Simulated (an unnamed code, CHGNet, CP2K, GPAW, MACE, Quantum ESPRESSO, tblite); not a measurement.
## CP2K on Ge(111) slab, H on both faces (54 atoms): settings against a plane-wave reference

Wanted: CP2K inputs and outputs for Ge(111) slab, H on both faces (54 atoms), checked against a plane-wave reference.

Main program and level: CP2K 2026.2; the method is named at each step.

## Step 1: Starting point

The cell holds 54 atoms: 36 Ge and 18 H. Cell: a = 12.002 Å, b = 12.002 Å, c = 19.143 Å, α = 90.0°, β = 90.0°, γ = 120.0°. It derives from Ge (diamond-structure). Diamond-structure Ge (a = 5.658 Å), (111) slab of 4 atomic planes, 3 x 3 surface cells, H on the broken bonds of both faces, 12 Å of vacuum; displaced by a Gaussian of 0.02 Å. Then every atom was moved at random, 0.02 Å r.m.s. a Cartesian component (hydrogen 0.6 of that). Regions: slab, 36 atoms (36 Ge); hydrogen, 18 atoms (18 H). Vacuum lies along c.

The yardstick, on the same geometry:

* method: Kohn-Sham DFT, PBE, SSSP efficiency 1.3.0 pseudopotentials, plane waves (Quantum ESPRESSO 7.5); sssp-pbe-1.3.0-efficiency, cutoffs 45/360 Ry, Γ point
* r.m.s. force component: 0.5361 eV/Å
* longest force: 2.246 eV/Å
* gap (highest filled to lowest empty level): 0.6927 eV
* time: 3.2 min on 4 MPI ranks of Arm Neoverse V2, shared host
* CPU time: 13 min

## Step 2: PBE, DZVP-MOLOPT-SR, 450/50 Ry, OT CG

Method: Kohn-Sham DFT, PBE, GTH-PBE pseudopotentials, Gaussian and plane waves, DZVP-MOLOPT-SR-GTH, orbital transformation.

input.inp reads:

```
&GLOBAL
  PROJECT cell
  RUN_TYPE ENERGY_FORCE
  PRINT_LEVEL LOW
&END GLOBAL
&FORCE_EVAL
  METHOD QS
  &DFT
    BASIS_SET_FILE_NAME BASIS_MOLOPT
    POTENTIAL_FILE_NAME GTH_POTENTIALS
    &MGRID
      CUTOFF 450
      REL_CUTOFF 50
    &END MGRID
    &QS
      EPS_DEFAULT 1.0E-12
    &END QS
    &SCF
      SCF_GUESS ATOMIC
      EPS_SCF 1.0E-06
      MAX_SCF 30
      &OT
        MINIMIZER CG
        PRECONDITIONER FULL_ALL
        ENERGY_GAP 0.001
      &END OT
      &OUTER_SCF
        EPS_SCF 1.0E-06
        MAX_SCF 8
      &END OUTER_SCF
      &PRINT
        &RESTART OFF
        &END RESTART
      &END PRINT
    &END SCF
    &XC
      &XC_FUNCTIONAL PBE
      &END XC_FUNCTIONAL
    &END XC
    &PRINT
      &MULLIKEN ON
      &END MULLIKEN
      &HIRSHFELD ON
        SHAPE_FUNCTION DENSITY
      &END HIRSHFELD
      &MO_CUBES
        NHOMO 1
        NLUMO 4
        WRITE_CUBE F
      &END MO_CUBES
    &END PRINT
  &END DFT
  &SUBSYS
    &CELL
      A 12.00243 0.00000 0.00000
      B -6.00122 10.39441 0.00000
      C 0.00000 0.00000 19.14331
    &END CELL
    &COORD
      SCALED
      Ge 0.44200 0.88879 0.43368
      Ge 0.66986 0.00325 0.39341
      Ge 0.22143 0.77871 0.60923
      Ge 0.44708 0.88614 0.56289
      Ge 0.44216 0.55468 0.43819
      Ge 0.66960 0.66773 0.39429
      Ge 0.22252 0.44146 0.60647
      Ge 0.44843 0.56181 0.56472
      Ge 0.77829 0.89093 0.43636
      Ge 0.00058 0.99921 0.39153
      Ge 0.55871 0.77746 0.60450
      Ge 0.77823 0.88843 0.56298
      Ge 0.44482 0.22131 0.43645
      Ge 0.66648 0.32951 0.39359
      Ge 0.22533 0.11416 0.60646
      Ge 0.44609 0.21901 0.56321
      Ge 0.77303 0.55332 0.43493
      Ge 0.99866 0.66265 0.39135
      Ge 0.56105 0.44897 0.60581
      Ge 0.77792 0.55550 0.56379
      Ge 0.11296 0.88848 0.43795
      Ge 0.33118 0.99799 0.39355
      Ge 0.89130 0.77920 0.60582
      Ge 0.11012 0.88615 0.56332
      Ge 0.77717 0.22538 0.43590
      Ge 0.99879 0.33631 0.39272
      Ge 0.55674 0.11043 0.60794
      Ge 0.77990 0.21979 0.56172
      Ge 0.11091 0.55649 0.43506
      Ge 0.33500 0.66805 0.39326
      Ge 0.88782 0.44393 0.60629
      Ge 0.11182 0.55400 0.56350
      Ge 0.10683 0.22598 0.43768
      Ge 0.33346 0.32980 0.39202
      Ge 0.89043 0.11306 0.60992
      Ge 0.10794 0.21819 0.56262
      H 0.66612 0.99995 0.31245
      H 0.22590 0.78095 0.68609
      H 0.66478 0.66449 0.31328
      H 0.22180 0.44729 0.68687
      H 0.99737 0.00093 0.31478
      H 0.55438 0.77706 0.68752
      H 0.66717 0.33027 0.31220
      H 0.21941 0.10710 0.68635
      H 0.99513 0.66215 0.31256
      H 0.55733 0.44567 0.68715
      H 0.33552 0.00276 0.31275
      H 0.89035 0.77993 0.68729
      H 0.00215 0.33430 0.31634
      H 0.55697 0.11266 0.68618
      H 0.32934 0.66473 0.31298
      H 0.88963 0.44229 0.68834
      H 0.33505 0.33782 0.31226
      H 0.88721 0.10977 0.68585
    &END COORD
    &KIND Ge
      BASIS_SET DZVP-MOLOPT-SR-GTH-q4
      POTENTIAL GTH-PBE-q4
    &END KIND
    &KIND H
      BASIS_SET DZVP-MOLOPT-SR-GTH-q1
      POTENTIAL GTH-PBE-q1
    &END KIND
  &END SUBSYS
  &PRINT
    &FORCES ON
    &END FORCES
  &END PRINT
&END FORCE_EVAL
```

Command:

```bash
$ OMP_NUM_THREADS=2 cp2k.psmp -i input.inp > output.txt
```

Numbers of over 12 decimals in the logs are rounded to 6 here.

What it wrote:

```text
CP2K| version string:                                       CP2K version 2026.2
 CP2K| Input file name                                                 input.inp
 GLOBAL| Basis set file name                                        BASIS_MOLOPT
 GLOBAL| Potential file name                                      GTH_POTENTIALS
 GLOBAL| Run type                                                   ENERGY_FORCE
 GLOBAL| Total number of message passing processes                             1
 GLOBAL| Number of threads for this process                                    2
 TOTAL NUMBERS AND MAXIMUM NUMBERS
  Total number of            - Atomic kinds:                                   2
                             - Atoms:                                         54
                             - Shell sets:                                    54
                             - Shells:                                       234
                             - Primitive Cartesian functions:                234
                             - Cartesian basis functions:                    594
                             - Spherical basis functions:                    558
  Maximum angular momentum of- Orbital basis functions:                        2
                             - Local part of the GTH pseudopotential:          2
                             - Non-local part of the GTH pseudopotential:      4
 SCF PARAMETERS         Density guess:                                    ATOMIC
                        max_scf:                                              30
                        eps_scf:                                        1.00E-06
                        Outer loop SCF in use
                        eps_scf                                         1.00E-06
                        max_scf                                                8
 Extrapolation method: initial_guess
 Number of electrons:                                                        162
[... lines left out ...]
  Step     Update method    Convergence         Total energy    Change
[... lines left out ...]
  Total energy:                                              -151.423425
  outer SCF iter =    1 RMS gradient =   0.19E-03 energy =       -151.4234254558
  ----------------------------------- OT ---------------------------------------
  Minimizer      : CG                  : conjugate gradient
  Preconditioner : FULL_ALL            : diagonalization, state selective
  Precond_solver : DEFAULT
  Line search    : 2PNT                : 2 energies, one gradient
  stepsize       :    0.15000000                  energy_gap     :    0.00100000
  eps_taylor     :   0.10000E-15                  max_taylor     :             4
  ----------------------------------- OT ---------------------------------------
  Step     Update method    Convergence         Total energy    Change
[...]
- OT LS       0.11E+00      -                     -151.4239120253
     6 OT CG       0.11E+00      -     0.00000131      -151.4239120267 -5.24E-08
     - OT LS       0.12E+00      -                     -151.4239120311
     7 OT CG       0.12E+00      -     0.00000050      -151.4239120312 -4.48E-09
  *** SCF run converged in     7 steps ***
  Electronic density on regular grids:       -162.0000000000       -0.0000000000
  Core density on regular grids:              161.9999999995       -0.0000000005
  Total charge density on r-space grids:       -0.0000000006
  Total charge density g-space grids:          -0.0000000006
  Overlap energy of the core charge distribution:               1.74925e-05
  Self energy of the core charge distribution:               -326.289642
  Core Hamiltonian energy:                                     81.192371
  Hartree energy:                                             142.265316
  Exchange-correlation energy:                                -48.591975
  Total energy:                                              -151.423912
  outer SCF iter =    2 RMS gradient =   0.50E-06 energy =       -151.4239120312
  outer SCF loop converged in   2 iterations or   72 steps
 !-----------------------------------------------------------------------------!
                     Mulliken Population Analysis
 #  Atom  Element  Kind  Atomic population                           Net charge
       1     Ge       1          4.032330                             -0.032330
       2     Ge       1          4.050532                             -0.050532
       3     Ge       1          4.015524                             -0.015524
[...]
53     H        2          0.927276                              0.072724
      54     H        2          0.944846                              0.055154
 # Total charge                            162.000000                 -0.000000
 !-----------------------------------------------------------------------------!
 !-----------------------------------------------------------------------------!
                           Hirshfeld Charges
  #Atom  Element  Kind  Ref Charge     Population                    Net charge
      1       Ge     1       4.000          3.996                         0.004
      2       Ge     1       4.000          3.954                         0.046
      3       Ge     1       4.000          3.950                         0.050
[...]
53       H      2       1.000          1.048                        -0.048
     54       H      2       1.000          1.048                        -0.048
  Total Charge                                                           -0.000
 !-----------------------------------------------------------------------------!
  Eigenvalues of the occupied subspace spin            1
      -0.47424831     -0.44158609     -0.43698192     -0.43478570
      -0.43435706     -0.43232696     -0.43186301     -0.43022564
      -0.40461748     -0.40181046     -0.40090861     -0.40041794
[...]
-0.07416864     -0.06132476     -0.05563643     -0.03477610
      -0.02863946
 Fermi Energy [eV] :   -0.779319
  Using OT eigensolver for additional unoccupied orbitals spin            1
  Lowest Eigenvalues of the unoccupied subspace spin            1
 WARNING : did not converge in ot_eigensolver
 number of iterations          299  exceeded maximum
 current gradient / target gradient   1.1892186042119601E-004  /    1.0000000000000001E-005
      -0.00308723      0.00792290      0.02073664      0.02233813
 HOMO - LUMO gap [eV] :    0.695311
 ENERGY| Total FORCE_EVAL ( QS ) energy [hartree]           -151.423912
 FORCES| Atomic forces [hartree/bohr]
 FORCES|   Atom     x               y               z               |f|
 FORCES|      1  1.09619495E-02  3.82831198E-03  4.78463560E-03   1.25583855E-02
 FORCES|      2 -8.52246275E-03 -3.98509715E-03 -2.15315973E-03   9.65139718E-03
 FORCES|      3  9.86345708E-03 -5.93444976E-03 -3.26220734E-02   3.45934264E-02
[...]
FORCES|     53  3.53848870E-04 -1.29396601E-03 -2.96812713E-03   3.25719753E-03
 FORCES|     54 -5.27598902E-04  6.75195240E-04  3.05969259E-02   3.06089223E-02
 FORCES| Sum    -2.84696776E-07 -1.60272893E-07  3.53225699E-07
 FORCES| Total atomic force                                       4.81152833E-07
```

Banners, paths, timers and routine set-up lines are dropped from the logs unmarked, and long logs keep their key lines alone; longer cuts are marked.

The solver for the empty levels stopped short of its threshold, so the gap is rough.

Compared with the plane-wave run:

| Quantity | Value |
| --- | --- |
| r.m.s. force component | 0.5046 eV/Å |
| r.m.s. difference of force components | 91.23 meV/Å |
| longest difference of force vectors | 261.4 meV/Å |
| force difference over r.m.s. force | 17.02 % |
| slope of forces against the reference's | 0.9285 |
| correlation of force components | 0.9865 |
| gap (highest filled to lowest empty level) | 0.6953 eV |
| gap difference | 0.0026 eV |

Length of the force difference by element (eV/Å):

```tsv
element	atoms	mean	most
Ge	36	0.12	0.26
H	18	0.15	0.19
```

Local excerpt of 9 atoms (numbers count through the whole input) about Ge25, picked at random; x, y, z are measured from there.

```tsv
atom	x	y	z	distance (Å)	bonds	Hirshfeld charge (e)	Fx	Fy	Fz (eV/Å)
Ge25	0.00	0.00	0.00	0.00	4	0.01	0.61	-0.39	-0.22
Ge14	-1.95	1.08	-0.81	2.38	4	0.05	-0.66	0.45	-0.33
Ge28	0.07	-0.06	2.41	2.41	4	0.00	-0.43	0.33	0.76
Ge26	1.99	1.15	-0.83	2.45	4	0.05	-0.10	0.04	1.45
Ge2	0.05	-2.31	-0.81	2.45	4	0.05	-0.44	-0.20	-0.11
H43	-1.95	1.09	-2.37	3.26	1	-0.05	0.02	-0.04	0.28
H49	2.05	1.13	-2.29	3.27	1	-0.05	0.03	-0.05	-1.41
H37	0.02	-2.34	-2.36	3.33	1	-0.05	0.08	0.05	0.15
Ge33	3.95	0.01	0.03	3.95	4	0.00	0.67	-0.54	-0.90
```

Forces lie 17 % from the reference's; the SCF took 72 steps.

## Step 3: GFN1-xTB, OT DIIS

Method: GFN1-xTB tight binding (the program's own implementation), orbital transformation.

input.inp reads:

```
&GLOBAL
  PROJECT cell
  RUN_TYPE ENERGY_FORCE
  PRINT_LEVEL LOW
&END GLOBAL
&FORCE_EVAL
  METHOD QS
  &DFT
    &QS
      METHOD XTB
      &XTB
        GFN_TYPE 1
        DO_EWALD T
        CHECK_ATOMIC_CHARGES F
      &END XTB
    &END QS
    &SCF
      SCF_GUESS ATOMIC
      EPS_SCF 1.0E-06
      MAX_SCF 30
      &OT
        MINIMIZER DIIS
        PRECONDITIONER FULL_SINGLE_INVERSE
      &END OT
      &OUTER_SCF
        EPS_SCF 1.0E-06
        MAX_SCF 8
      &END OUTER_SCF
      &PRINT
        &RESTART OFF
        &END RESTART
      &END PRINT
    &END SCF
    &PRINT
      &MULLIKEN ON
      &END MULLIKEN
      &MO_CUBES
        NHOMO 1
        NLUMO 4
        WRITE_CUBE F
      &END MO_CUBES
    &END PRINT
  &END DFT
  &SUBSYS
    &CELL
      A 12.00243 0.00000 0.00000
      B -6.00122 10.39441 0.00000
      C 0.00000 0.00000 19.14331
    &END CELL
    &COORD
      Ge -0.02875 9.23845 8.30207
      Ge 8.02044 0.03378 7.53117
      Ge -2.01551 8.09423 11.66268
      Ge 0.04813 9.21090 10.77558
      Ge 1.97824 5.76557 8.38841
      Ge 4.02963 6.94066 7.54802
      Ge 0.02148 4.58872 11.60984
      Ge 2.01070 5.83968 10.81061
      Ge 3.99470 9.26069 8.35337
      Ge -5.98952 10.38620 7.49518
      Ge 2.04017 8.08124 11.57213
      Ge 4.00899 9.23471 10.77730
      Ge 4.01079 2.30039 8.35510
      Ge 6.02192 3.42506 7.53462
      Ge 2.01941 1.18663 11.60965
      Ge 4.03984 2.27648 10.78170
      Ge 5.95764 5.75143 8.32600
      Ge 8.00964 6.88786 7.49173
      Ge 4.03960 4.66678 11.59721
      Ge 6.00325 5.77409 10.79281
[... 30 atom lines left out ...]
      H -0.03631 6.90948 5.99147
      H 8.02344 4.59734 13.17711
      H 1.99408 3.51144 5.97769
      H 9.98992 1.14099 13.12944
    &END COORD
  &END SUBSYS
  &PRINT
    &FORCES ON
    &END FORCES
  &END PRINT
&END FORCE_EVAL
```

Command:

```bash
$ OMP_NUM_THREADS=1 cp2k.psmp -i input.inp > output.txt
```

What it wrote:

```text
CP2K| version string:                                       CP2K version 2026.2
 CP2K| Input file name                                                 input.inp
 GLOBAL| Basis set file name                                           BASIS_SET
 GLOBAL| Potential file name                                           POTENTIAL
 GLOBAL| Run type                                                   ENERGY_FORCE
 GLOBAL| Total number of message passing processes                             1
 GLOBAL| Number of threads for this process                                    1
                  #####   #####        #          ####### ######
                 #     # #     #      #              #    #     #
                 #     # #           #    ##   ##    #    #     #
[... lines left out ...]
 Number of electrons:                                                        162
[... lines left out ...]
  Step     Update method    Convergence         Total energy    Change
[... lines left out ...]
  Total energy:                                               -70.494406
[... lines left out ...]
  Step     Update method    Convergence         Total energy    Change
[... lines left out ...]
  *** SCF run converged in     7 steps ***
[... lines left out ...]
  Total energy:                                               -70.494406
  outer SCF iter =    2 RMS gradient =   0.37E-06 energy =        -70.4944058038
  outer SCF loop converged in   2 iterations or   37 steps
 MULLIKEN POPULATION ANALYSIS
  # Atom   Element   Kind        Atomic population                    Net charge
       1     Ge         1                 4.045901                     -0.045901
       2     Ge         1                 3.977375                      0.022625
       3     Ge         1                 3.986179                      0.013821
[...]
53     H          2                 0.968770                      0.031230
      54     H          2                 0.963050                      0.036950
 # Total charge                         162.000000                     -0.000000
  Eigenvalues of the occupied subspace spin            1
      -0.74978053     -0.73688544     -0.73295442     -0.73142643
      -0.73132852     -0.73054802     -0.73047965     -0.72943672
      -0.71767570     -0.71608628     -0.71600818     -0.71583156
[...]
-0.47334596     -0.47289403     -0.47255093     -0.47184433
      -0.47163822     -0.46242299     -0.45932075     -0.43671476
      -0.43242352
 Fermi Energy [eV] :  -11.766843
 ENERGY| Total FORCE_EVAL ( QS ) energy [hartree]            -70.494406
 FORCES| Atomic forces [hartree/bohr]
 FORCES|   Atom     x               y               z               |f|
 FORCES|      1  9.70520632E-03  3.07991990E-03 -1.13268169E-04   1.01828172E-02
 FORCES|      2 -6.91699398E-03 -2.91114148E-03  2.59018064E-03   7.93905449E-03
 FORCES|      3  7.81849197E-03 -4.70480661E-03 -2.87419861E-02   3.01556924E-02
[...]
FORCES|     53  4.33765696E-04 -1.12080556E-03  5.19916617E-03   5.33626149E-03
 FORCES|     54 -3.68493424E-04  6.25380127E-04  1.71640600E-02   1.71794017E-02
 FORCES| Sum    -4.11362567E-15 -3.90128468E-15 -8.11156697E-15
 FORCES| Total atomic force                                       9.89643658E-15
```

Against the reference:

```
r.m.s. force component                  : 0.4422 eV/Å
r.m.s. difference of force components   : 217.4 meV/Å
longest difference of force vectors     : 804.4 meV/Å
force difference over r.m.s. force      : 40.56 %
slope of forces against the reference's : 0.758
correlation of force components         : 0.9188
```

Against the first run (17 %), the force difference from the reference is 41 % (37 SCF steps against 72); the model has changed, so this is no error of the program alone.

The difference per atom is largest on H (0.57 eV/Å on average, against 0.18 on Ge).

(Part 1 of 3 ends here.)

[Also dropped from logs without a mark: logging warnings of Python, and SIESTA's first energy breakdown and zero terms.]

[Logs are printed without paths, hosts, clocks, repeated set-up lines and the standing remarks that a program may print on its own settings, such as how far it seeks lower states.]

[Hosts, paths, dates, database ids (printed as entryN), source tags and the programs' standing remarks are cut or masked in the printed files.]
